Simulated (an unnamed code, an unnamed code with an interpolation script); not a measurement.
**From a coarse GW mesh to bands everywhere: SiO2 (P6_222)**

Wanted: quasiparticle gap and band widths of SiO2 (P6_222) over the whole zone.

Calculated with the unnamed code; LDA, Wannier functions and G0W0, plane waves, PAW.

The database entry behind the starting cell is an old determination (1926), so it need not match the best structure at ambient conditions.

### 1. The structure

The structure is hexagonal, space group P6_222 (No. 180). Conventional cell: a = 5.013 Å, b = 5.013 Å, c = 5.470 Å, α = 90.00°, β = 90.00°, γ = 120.00°. Si has 4 O at 1.62 Å nearest. Nearest to O lie 2 Si at 1.62 Å. Farther neighbours and most contacts between anions are not listed.

The cell and positions come from the Crystallography Open Database and are kept as given unless a step says otherwise.

### 2. LDA bands

Levels along a band path, at the cheap level, show where the edges lie and whether the meshes to come will hold them.

This step: DFT, LDA, plane waves, PAW; PAW set soft_1.

The input, input.yaml:

```yaml
crystal:
  lattice:
    - [5.013, 0.0, 0.0]
    - [-2.5065, 4.3413853492, 0.0]
    - [0.0, 0.0, 5.47]
  atoms:
    - { symbol: Si, position: [0.5, 0.5, 0.3333333333] }
    - { symbol: Si, position: [0.0, 0.5, 0.6666666667] }
    - { symbol: Si, position: [0.5, 0.0, 0.0] }
    - { symbol: O, position: [0.197, 0.803, 0.8333333333] }
    - { symbol: O, position: [0.394, 0.197, 0.1666666667] }
    - { symbol: O, position: [0.197, 0.394, 0.5] }
    - { symbol: O, position: [0.803, 0.197, 0.8333333333] }
    - { symbol: O, position: [0.606, 0.803, 0.1666666667] }
    - { symbol: O, position: [0.803, 0.606, 0.5] }
kpoints:
  mp_grid: { grid: [6, 6, 4] }
  band_path:
    path:
      - [[0.0, 0.0, 0.0], [0.5, 0.0, 0.0], [0.33333333, 0.33333333, 0.0], [0.0, 0.0, 0.0], [0.0, 0.0, 0.5], [0.5, 0.0, 0.5], [0.33333333, 0.33333333, 0.5], [0.0, 0.0, 0.5]]
      - [[0.5, 0.0, 0.5], [0.5, 0.0, 0.0]]
      - [[0.33333333, 0.33333333, 0.5], [0.33333333, 0.33333333, 0.0]]
    npoints: 10
hamiltonian:
  xc: lda
  pseudopotentials: { kind: paw, paw: { folder: soft_1 }, xc_functional: pbe }
scf:
  occupations: { method: fermi_dirac, width: 0.02 }
  n_extra_bands: 63
output:
  eigenvalues: true
  fatbands: true
  write_density: true
  write_potential: true
  elf: true
  volumetric_format: npy
```

The run is started by

```bash
$ dft run input.yaml --threads 3 --pin off --max-ram 92160MiB --backend cuda --events-out ev --progress --plain --runs-dir out --devices 1 --max-vram 13GiB
```

Numbers of over 12 decimals in the logs are rounded to 6 here.

The program printed:

```text
scf.n_extra_bands = 63 over 24 filled bands (N_el = 48.0): the run solves 87 bands
GPUs: using 1 of 1 available (devices: 1).
Engine: dft, x86_64-unknown-linux-gnu
Pseudopotentials: kind: paw
Pseudopotential: Si, paw, valence charge 4, recommended cutoff 420 eV (normal), soft_1/Si.paw
Pseudopotential: O, paw, valence charge 6, recommended cutoff 420 eV (normal), soft_1/O.paw
Functional definition: SPW92
  exchange = slater_x
  correlation = pw_c
device memory: the entry about to start is reckoned to put 4.8 GiB on a device that reports 38.0 GiB free (of which the cap on the GPU budget leaves the run 13.0 GiB)
GPU FFT provider: cuFFT
GPU libraries: cuBLAS 13.8.2, cuFFT 12.4.0, cuSOLVER 12.3.4
Crystal: 9 atoms, lattice volume = 119.046 Å³
Basis set: ecut = 420 eV, 2317 PW (Γ)
Bands: 87, of which v1, the nominal top of the filled ones, is band 24 counted from 1 (23 counted from 0)
Symmetry: 12 space group operations
Space group: P6222 (ITA 180), of the structure as read, at distance tolerance 4.9e-5 Å
k-points: 21 of 144 (time reversal used)
Non-local potential: Si, projectors of the file, l = 0: 2, l = 1: 2, l = 2: 1
Non-local potential: O, projectors of the file, l = 0: 2, l = 1: 2, l = 2: 1
PAW form: soft (Blöchl's): semilocal exchange-correlation on the pseudo side does not see the compensation charge
PAW frozen core: Si, regenerated for the run's functional, and the local potential with it (the file was generated under x = pbe(κ = 0.804, μ = 0.219515), c = pbe(β = 0.066725))
PAW frozen core: O, regenerated for the run's functional, and the local potential with it (the file was generated under x = pbe(κ = 0.804, μ = 0.219515), c = pbe(β = 0.066725))
PAW one-centre angular grid: Si, 110 points (default); XC on 64 Gauss nodes
PAW one-centre angular grid: O, 110 points (default); XC on 64 Gauss nodes
Initial density: superposition of atomic densities (chi_scale 0.1, normalization cell, long waves kept (reshape's long-wave potential 0.03 eV rms))
Initial wavefunctions: pseudopotential atomic-orbital guess
GPU buffer pool allocated for 51840 grid points (all kernels)
GPU transforms: local potential and band sums: pruned to the plane-wave sphere, on 36×36×40
Functional: x = slater, c = lda
SCF iter   1: F=—  HF=-5172.591017 eV  |F-HF|=—  |Δ(HF+E_count)|=         —  Δρ=1.22e-1  dr2=1.60e1  ethr=3.10e-3  ⟨swp⟩=6.1  Hψ=9844  notcnv=0  defer=638
preconditioner: auto → Resta (q_TF=auto, 2.345 Å⁻¹)  ε∞=1.6  [insulator: Δε(μ)=6.929 eV  Ē_g=30.361 eV  σ=0.020 eV  W_gap=1.00  n_scr=22 (ndim 8)  ℏωp=23.6 eV  f_vac=0.004  D(μ)=0.00/eV (n_scr^D=0)  ε∞_Penn≈1.6]
SCF iter   2: F=—  HF=-5168.613213 eV  |F-HF|=—  |Δ(HF+E_count)|=    3.98e0  Δρ=4.69e-2  dr2=2.68e0  ethr=3.10e-3  ⟨swp⟩=2.6  Hψ=2693  notcnv=0  defer=1177
SCF iter   3: F=—  HF=-5167.855668 eV  |F-HF|=—  |Δ(HF+E_count)|=   7.58e-1  Δρ=7.59e-3  dr2=7.13e-2  ethr=3.10e-3  ⟨swp⟩=2.1  Hψ=1184  notcnv=0  defer=1177
SCF iter   4: F=—  HF=-5167.843528 eV  |F-HF|=—  |Δ(HF+E_count)|=   1.21e-2  Δρ=8.82e-4  dr2=1.40e-3  ethr=1.49e-4  ⟨swp⟩=2.6  Hψ=1756  notcnv=0  defer=1181
SCF iter   5: F=—  HF=-5167.843799 eV  |F-HF|=—  |Δ(HF+E_count)|=   2.71e-4  Δρ=1.57e-4  dr2=1.89e-5  ethr=2.92e-6  ⟨swp⟩=2.1  Hψ=1100  notcnv=0  defer=1181
SCF iter   6: F=—  HF=-5167.843890 eV  |F-HF|=—  |Δ(HF+E_count)|=   9.03e-5  Δρ=2.97e-5  dr2=5.82e-7  ethr=3.94e-8  ⟨swp⟩=2.1  Hψ=1683  notcnv=0  defer=1181
SCF iter   7: F=-5167.843890 eV  HF=-5167.843890 eV  |F-HF|=2.11e-9  |Δ(HF+E_count)|=   1.09e-8  Δρ=3.07e-6  dr2=8.85e-9  ethr=2.08e-10  ⟨swp⟩=15.0  Hψ=15260  notcnv=0
SCF 1 converged in 7 iterations: F = -5167.843890 eV  dr2 = 8.85e-9
[...]
device memory: the entry about to start is reckoned to put 3.9 GiB on a device that reports 42.0 GiB free (of which the cap on the GPU budget leaves the run 13.0 GiB)
NSCF: frozen V_eff on 93 k-points
SCF converged after 7 iterations
Free energy (F): -5167.843890 eV
Harris-Foulkes:  -5167.843890 eV  (|F-HF|=2.11e-9)
Internal energy: -5167.843890 eV  (E = F + TS)
E sigma→0 (E₀):  -5167.843890 eV
Fermi energy:    4.446141 eV
--- Per-component energies (eV) ---
  E_band       = -240.957598
  E_kinetic    = 1158.434322
  E_local      = -3037.824975  (includes V_loc(G=0)·N_el)
  E_nonlocal   = 396.072799
  E_hartree    = 1107.204352
  E_xc         = -592.314728
  E_vxc        = -690.035994  (∫ρ·V_xc dr)
  E_paw        = -2372.992811  (= ΣΔE_a)
  E_vpaw       = -282.014480  (= ΣTr[D̂ρ^β])
  E_aug_tail   = 0.005015  (compensation charges beyond the density's cutoff)
  E_ewald      = -1827.262385
  E_core_change = 0.834521  (= ΣΔE_core)
  E_smearing   = -0.000000  (= −TS)
  E_closure    = 0.000000  (closes the sum)
  Σ components = -5167.843890   (vs F -5167.843890, Δ=0.00e0)
--- Band table (eV; the first three rows and the last of 21) ---
  k-point 0: bands = [... 20 lower, 0.6053, 1.2674, 1.2674, 1.6513, 7.0977, 10.3933, 10.3933, 11.1437, ... 59 higher]
  k-point 1: bands = [... 20 lower, 0.6977, 1.2040, 1.6660, 1.6955, 7.6649, 10.0737, 10.1048, 11.2029, ... 59 higher]
  k-point 2: bands = [... 20 lower, 0.3790, 1.4399, 1.7629, 1.7629, 8.9490, 8.9490, 9.8540, 11.6811, ... 59 higher]
  k-point 20: bands = [... 20 lower, 0.8472, 0.9299, 1.1270, 1.1270, 10.2498, 10.5486, 10.5486, 10.8127, ... 59 higher]
```

It took 8.9 s on 1 × NVIDIA H100 80GB HBM3 (shared by 6 runs) with 3 threads of AMD EPYC 7R13 (Zen 3), shared host; peak memory 0.99 GiB; 17 s of CPU time.

This step gave:

- filled bands: 24
- gap: 5.334 eV
- valence top at: k = (0.000, 0.000, 0.450)
- conduction bottom at: Γ
- least direct gap: 5.446 eV

The gap is indirect, with the least direct gap 0.11 eV higher.

Electronic bands along the path, in eV, zero at the top of the highest nominally filled band:

```csv
point,band 21,band 22,band 23,band 24,band 25,band 26,band 27,band 28
Γ,-1.16,-0.50,-0.50,-0.11,5.33,8.63,8.63,9.38
halfway,-1.14,-0.54,-0.38,-0.20,6.16,8.63,9.07,9.11
M,-1.19,-0.88,-0.39,-0.01,7.34,8.27,9.12,9.30
halfway,-1.25,-0.67,-0.36,-0.05,7.53,8.26,8.94,9.15
K,-1.36,-0.43,-0.43,-0.09,7.99,7.99,8.88,9.07
halfway,-1.02,-0.69,-0.29,-0.20,6.39,8.74,8.87,9.11
Γ,-1.16,-0.50,-0.50,-0.11,5.33,8.63,8.63,9.38
halfway,-1.07,-0.56,-0.10,-0.07,5.90,8.31,8.34,9.44
A,-1.38,-0.32,0.00,0.00,7.19,7.19,8.09,9.92
halfway,-1.12,-0.47,-0.27,-0.17,7.63,7.74,8.71,9.49
L,-0.88,-0.71,-0.62,-0.40,8.24,8.75,9.10,9.12
halfway,-0.89,-0.71,-0.69,-0.46,8.34,8.77,8.83,9.14
H,-0.92,-0.83,-0.64,-0.64,8.49,8.78,8.78,9.05
halfway,-1.08,-0.52,-0.32,-0.24,7.77,7.88,8.88,9.33
A,-1.38,-0.32,0.00,0.00,7.19,7.19,8.09,9.92
jump to L,-0.88,-0.71,-0.62,-0.40,8.24,8.75,9.10,9.12
halfway,-1.15,-0.80,-0.44,-0.18,7.63,8.50,9.16,9.39
M,-1.19,-0.88,-0.39,-0.01,7.34,8.27,9.12,9.30
jump to H,-0.92,-0.83,-0.64,-0.64,8.49,8.78,8.78,9.05
halfway,-1.09,-0.60,-0.47,-0.27,8.09,8.27,9.14,9.29
K,-1.36,-0.43,-0.43,-0.09,7.99,7.99,8.88,9.07
```

ELF in the ac plane at fractional y = 0.197, with atoms of O within 0.2 Å of it. It is the smooth field of the valence electrons, not physical close to the nuclei.

Ten even steps from '_' (0.01) to '@' (0.83), each cell a mean:
```
==____..::====::==%%@@@@@@%%
**..________..::**@@%%**@@@@
**..__________..**@@##==%%@@
::____________..==%%@@@@@@%%
__..::..________::++%%%%##--
::++**==..________::====::..
##@@%%**::________________::
%%@@%%++..______________..++
##%%++::....::..________..==
----....--**##==..________..
____..==%%@@@@%%==..________
____--%%@@####@@**::________
____++@@@@++**@@##--..______
____==%%@@@@@@@@**::::::..__
..__..++%%@@@@##--==**##**==
```
Columns run along a (5.0 Å), rows up along c (5.5 Å). Atoms in or near the plane, at fractional coordinates: O at (0.39, 0.17), O at (0.80, 0.83).

Electrostatic potential energy in the ac plane at fractional y = 0.197, with atoms of O within 0.2 Å of it. With pseudopotentials it is smooth inside the atoms' cores, unlike the true potential.

Ten even steps from '0' (-35 eV) to '9' (10 eV), each cell a mean:
```
99999987665469
99999988751017
99999998860006
99999999983138
99999999998789
99999999999899
99999999999999
99999999999999
99999999999999
99998889999999
99997458999999
99983005899999
99982003888999
99995115678999
99999876567899
```
Columns run along a (5.0 Å; values clipped at the 3rd and 97th percentile), rows up along c (5.5 Å). Atoms in or near the plane, at fractional coordinates: O at (0.39, 0.17), O at (0.80, 0.83).

### 3. Wannier functions (O:2p Si:3s Si:3p) on 12×12×8

Localised functions give a small Hamiltonian that interpolates between mesh points at no cost.

This step: maximally localised Wannier functions, LDA, plane waves, PAW; PAW set soft_1.

input.yaml, the sections that differ from step 2:

```yaml
kpoints:
  mp_grid: { grid: [6, 6, 4] }
scf:
  occupations: { method: fixed }
  n_extra_bands: 63
output:
  wannier:
    kmesh: [12, 12, 8]
    projections:
      - { species: O, l: p, shell: 2 }
      - { species: Si, l: s, shell: 3 }
      - { species: Si, l: p, shell: 3 }
    minimise: true
    write_hr: true
    seedname: w
    conv_tol: 1.0e-06
    max_iter: 20000
    stability_check: false
    disentanglement:
      window: [-7.97, 17.46]
      frozen_window: [-7.97, 10.1]
      conv_tol: 1.0e-08
# crystal, hamiltonian: as in step 2
```

The program printed:

```text
[...]
GPUs: using 1 of 1 available (devices: 1).
[...]
GPU FFT provider: cuFFT
GPU libraries: cuBLAS 13.8.2, cuFFT 12.4.0, cuSOLVER 12.3.4
Crystal: 9 atoms, lattice volume = 119.046 Å³
Basis set: ecut = 420 eV, 2317 PW (Γ)
Bands: 87, of which v1, the nominal top of the filled ones, is band 24 counted from 1 (23 counted from 0)
Symmetry: 12 space group operations
[...]
k-points: 21 of 144 (time reversal used)
[...]
GPU buffer pool allocated for 51840 grid points (all kernels)
[...]
SCF iter   1: F=—  HF=-5172.591327 eV  |F-HF|=—  |Δ(HF+E_count)|=         —  Δρ=1.22e-1  dr2=1.60e1  ethr=3.10e-3  ⟨swp⟩=4.8  Hψ=6802  notcnv=0  defer=1256
[...]
SCF iter   7: F=-5167.843890 eV  HF=-5167.843890 eV  |F-HF|=4.49e-9  |Δ(HF+E_count)|=   1.74e-7  Δρ=5.73e-6  dr2=5.00e-8  ethr=2.08e-10  ⟨swp⟩=17.0  Hψ=17294  notcnv=0
SCF 1 converged in 7 iterations: F = -5167.843890 eV  dr2 = 5.00e-8
[...]
NSCF: frozen V_eff on 21 k-points
the band table was solved once the SCF had ended and its energy, with any forces and stress, was formed, with the checks that follow a solve (7265 applications of the Hamiltonian). They found nothing against the state; the energy, forces and stress were not computed again (output.eigenvalues in the input reference)
[...]
the Wannier pass solved 98 of the 1152 points of its mesh, and has the states at the others by symmetry: states obtained by the crystal's operations at points that were solved too leave a residual of 3.06e-13 eV (read by the count's bands and the next), within 4.76e-6 eV
SCF converged after 7 iterations
Free energy (F): -5167.843890 eV
[...]
Internal energy: -5167.843890 eV  (E = F + TS)
E sigma→0 (E₀):  -5167.843890 eV
Fermi energy:    1.762936 eV
[...]
--- Band table (eV; the first three rows and the last of 21) ---
  k-point 0: bands = [... 20 lower, 0.6053, 1.2674, 1.2674, 1.6513, 7.0977, 10.3932, 10.3932, 11.1436, ... 59 higher]
  k-point 1: bands = [... 20 lower, 0.6977, 1.2040, 1.6660, 1.6955, 7.6649, 10.0736, 10.1048, 11.2029, ... 59 higher]
  k-point 2: bands = [... 20 lower, 0.3790, 1.4399, 1.7629, 1.7629, 8.9489, 8.9489, 9.8539, 11.6810, ... 59 higher]
  k-point 20: bands = [... 20 lower, 0.8472, 0.9299, 1.1269, 1.1269, 10.2497, 10.5485, 10.5485, 10.8127, ... 59 higher]
Wannier search: line search 1 of at most 20000: gauge-dependent spread (as the search counts it) 18.9029277 Å², largest recent change 1.5e0 Å² against conv_tol 1.0e-6 Å², 0 stops escaped
[...]
```

The job ended after 86 s (1 × NVIDIA H100 80GB HBM3 (shared by 6 runs) with 3 threads; peak memory 2.3 GiB).

w.win, one line in 2:

```text
! dft wannier90 interface
! states of the run's bands (counted from 1): 1-44
num_wann  = 30
conv_tol = 1e-6
dis_win_min = -7.97
dis_froz_min = -7.97
dis_num_iter = 10000
guiding_centres = true
write_hr = true
begin unit_cell_cart
        5.013000000016517                      0.0                      0.0
                      0.0                      0.0                     5.47

Si                       0.5                      0.5       0.3333333333333333
Si                       0.5                      0.0                      0.0
O                      0.394                    0.197      0.16666666666666666
O                      0.803                    0.197       0.8333333333333334
O                      0.803                    0.606                      0.5
```

This step gave:

```yaml
gauge_invariant_spread: 32.39 Å²
diagonal_spread: 0.01371 Å²
off_diagonal_spread: 1.520 Å²
total_spread: 33.93 Å²
least_projectability: 0.2033
localisation_steps: 902
disentanglement_steps: 539
r_m_s_interpolation_error: 2.11e-4 eV
r_m_s_error_near_the_gap: 3.06e-4 eV
```

Near the gap the model misses directly solved bands by 0.3 meV r.m.s. and by 6 meV at most in the window tested. This tests the starting bands, not the corrections carried with them.

Wannier functions, by row:

```csv
function,x (Å),y (Å),z (Å),spread (Å²),nearest atom,distance (Å)
1,-1.015,3.48,4.559,0.716,O4,0.012
2,-1.085,3.491,4.556,0.719,O4,0.06
3,-1.008,3.506,4.56,0.744,O4,0.026
4,1.492,0.861,0.911,0.716,O5,0.012
5,1.421,0.85,0.914,0.719,O5,0.06
6,1.498,0.836,0.91,0.744,O5,0.026
7,0,1.722,2.735,0.716,O6,0.012
8,0,1.739,2.735,0.752,O6,0.028
9,0,1.632,2.735,0.707,O6,0.078
10,3.521,0.861,4.559,0.716,O7,0.012
11,3.592,0.85,4.556,0.719,O7,0.06
12,3.515,0.836,4.56,0.744,O7,0.026
13,1.015,3.48,0.911,0.716,O8,0.012
14,1.085,3.491,0.914,0.719,O8,0.06
15,1.008,3.506,0.91,0.744,O8,0.026
16,2.507,2.619,2.735,0.716,O9,0.012
17,2.507,2.603,2.735,0.752,O9,0.028
18,2.506,2.709,2.735,0.707,O9,0.078
19,0.868,2.998,2.475,1.739,Si1,1.122
20,-1.639,1.343,2.995,1.739,Si2,1.122
21,3.03,0.748,0.651,1.738,Si3,1.121
22,0.344,2.091,1.172,1.738,Si1,1.122
23,2.163,2.251,1.172,1.738,Si1,1.122
24,1.639,1.343,2.475,1.739,Si1,1.122
25,-2.163,2.251,4.298,1.738,Si2,1.122
26,-0.344,2.091,4.298,1.738,Si2,1.122
27,-0.868,2.998,2.995,1.739,Si2,1.122
28,1.983,0.748,-0.651,1.738,Si3,1.121
29,3.03,-0.748,-0.651,1.738,Si3,1.121
30,1.983,-0.748,0.651,1.738,Si3,1.121
```

Frozen up to 8.33 eV; above it the model need not follow the bands. Electronic bands along the path, in eV, zero at the valence-band top:

```csv
point,band 21,band 22,band 23,band 24,band 25,band 26,band 27,band 28
Γ,-1.16,-0.50,-0.50,-0.11,5.33,8.63,8.63,9.39
halfway,-1.14,-0.54,-0.38,-0.20,6.16,8.67,9.08,9.18
M,-1.19,-0.88,-0.39,-0.01,7.34,8.27,9.12,9.33
halfway,-1.25,-0.67,-0.36,-0.05,7.53,8.26,8.94,9.16
K,-1.36,-0.43,-0.43,-0.09,7.99,7.99,8.89,9.07
halfway,-1.02,-0.69,-0.29,-0.20,6.39,8.76,8.93,9.16
Γ,-1.16,-0.50,-0.50,-0.11,5.33,8.63,8.63,9.39
halfway,-1.07,-0.56,-0.10,-0.07,5.90,8.31,8.35,9.44
A,-1.38,-0.32,0.00,0.00,7.19,7.19,8.09,9.92
halfway,-1.12,-0.47,-0.27,-0.17,7.63,7.74,8.73,9.57
L,-0.88,-0.71,-0.62,-0.40,8.24,8.76,9.11,9.22
halfway,-0.89,-0.71,-0.69,-0.46,8.34,8.78,8.87,9.16
H,-0.92,-0.83,-0.64,-0.64,8.49,8.81,8.81,9.05
halfway,-1.08,-0.52,-0.32,-0.24,7.77,7.88,8.90,9.42
A,-1.38,-0.32,0.00,0.00,7.19,7.19,8.09,9.92
jump to L,-0.88,-0.71,-0.62,-0.40,8.24,8.76,9.11,9.22
halfway,-1.15,-0.80,-0.44,-0.18,7.63,8.54,9.25,9.40
M,-1.19,-0.88,-0.39,-0.01,7.34,8.27,9.12,9.33
jump to H,-0.92,-0.83,-0.64,-0.64,8.49,8.81,8.81,9.05
halfway,-1.09,-0.60,-0.47,-0.27,8.09,8.27,9.16,9.32
K,-1.36,-0.43,-0.43,-0.09,7.99,7.99,8.89,9.07
```

The same for Kohn-Sham, solved directly:

```csv
point,band 21,band 22,band 23,band 24,band 25,band 26,band 27,band 28
Γ,-1.16,-0.50,-0.50,-0.11,5.33,8.63,8.63,9.38
M,-1.19,-0.88,-0.39,-0.01,7.34,8.27,9.12,9.30
K,-1.36,-0.43,-0.43,-0.09,7.99,7.99,8.88,9.07
Γ,-1.16,-0.50,-0.50,-0.11,5.33,8.63,8.63,9.38
A,-1.38,-0.32,0.00,0.00,7.19,7.19,8.09,9.92
L,-0.88,-0.71,-0.62,-0.40,8.24,8.75,9.10,9.12
H,-0.92,-0.83,-0.64,-0.64,8.49,8.78,8.78,9.05
A,-1.38,-0.32,0.00,0.00,7.19,7.19,8.09,9.92
L,-0.88,-0.71,-0.62,-0.40,8.24,8.75,9.10,9.12
M,-1.19,-0.88,-0.39,-0.01,7.34,8.27,9.12,9.30
H,-0.92,-0.83,-0.64,-0.64,8.49,8.78,8.78,9.05
K,-1.36,-0.43,-0.43,-0.09,7.99,7.99,8.88,9.07
```

(Continued in part 2 of 2.)

[Paths, hosts, dates, memory and timing lines, banners, echoed tables and standing remarks are left out of the program output.]

[Logs are printed without paths, hosts, clocks, repeated set-up lines and the standing remarks that a program may print on its own settings, such as how far it seeks lower states.]

[Runs of the session that timed out or met a known fault of the program may be left out.]

[Hosts, paths, dates, database ids (printed as entryN), source tags and the programs' standing remarks are cut or masked in the printed files.]
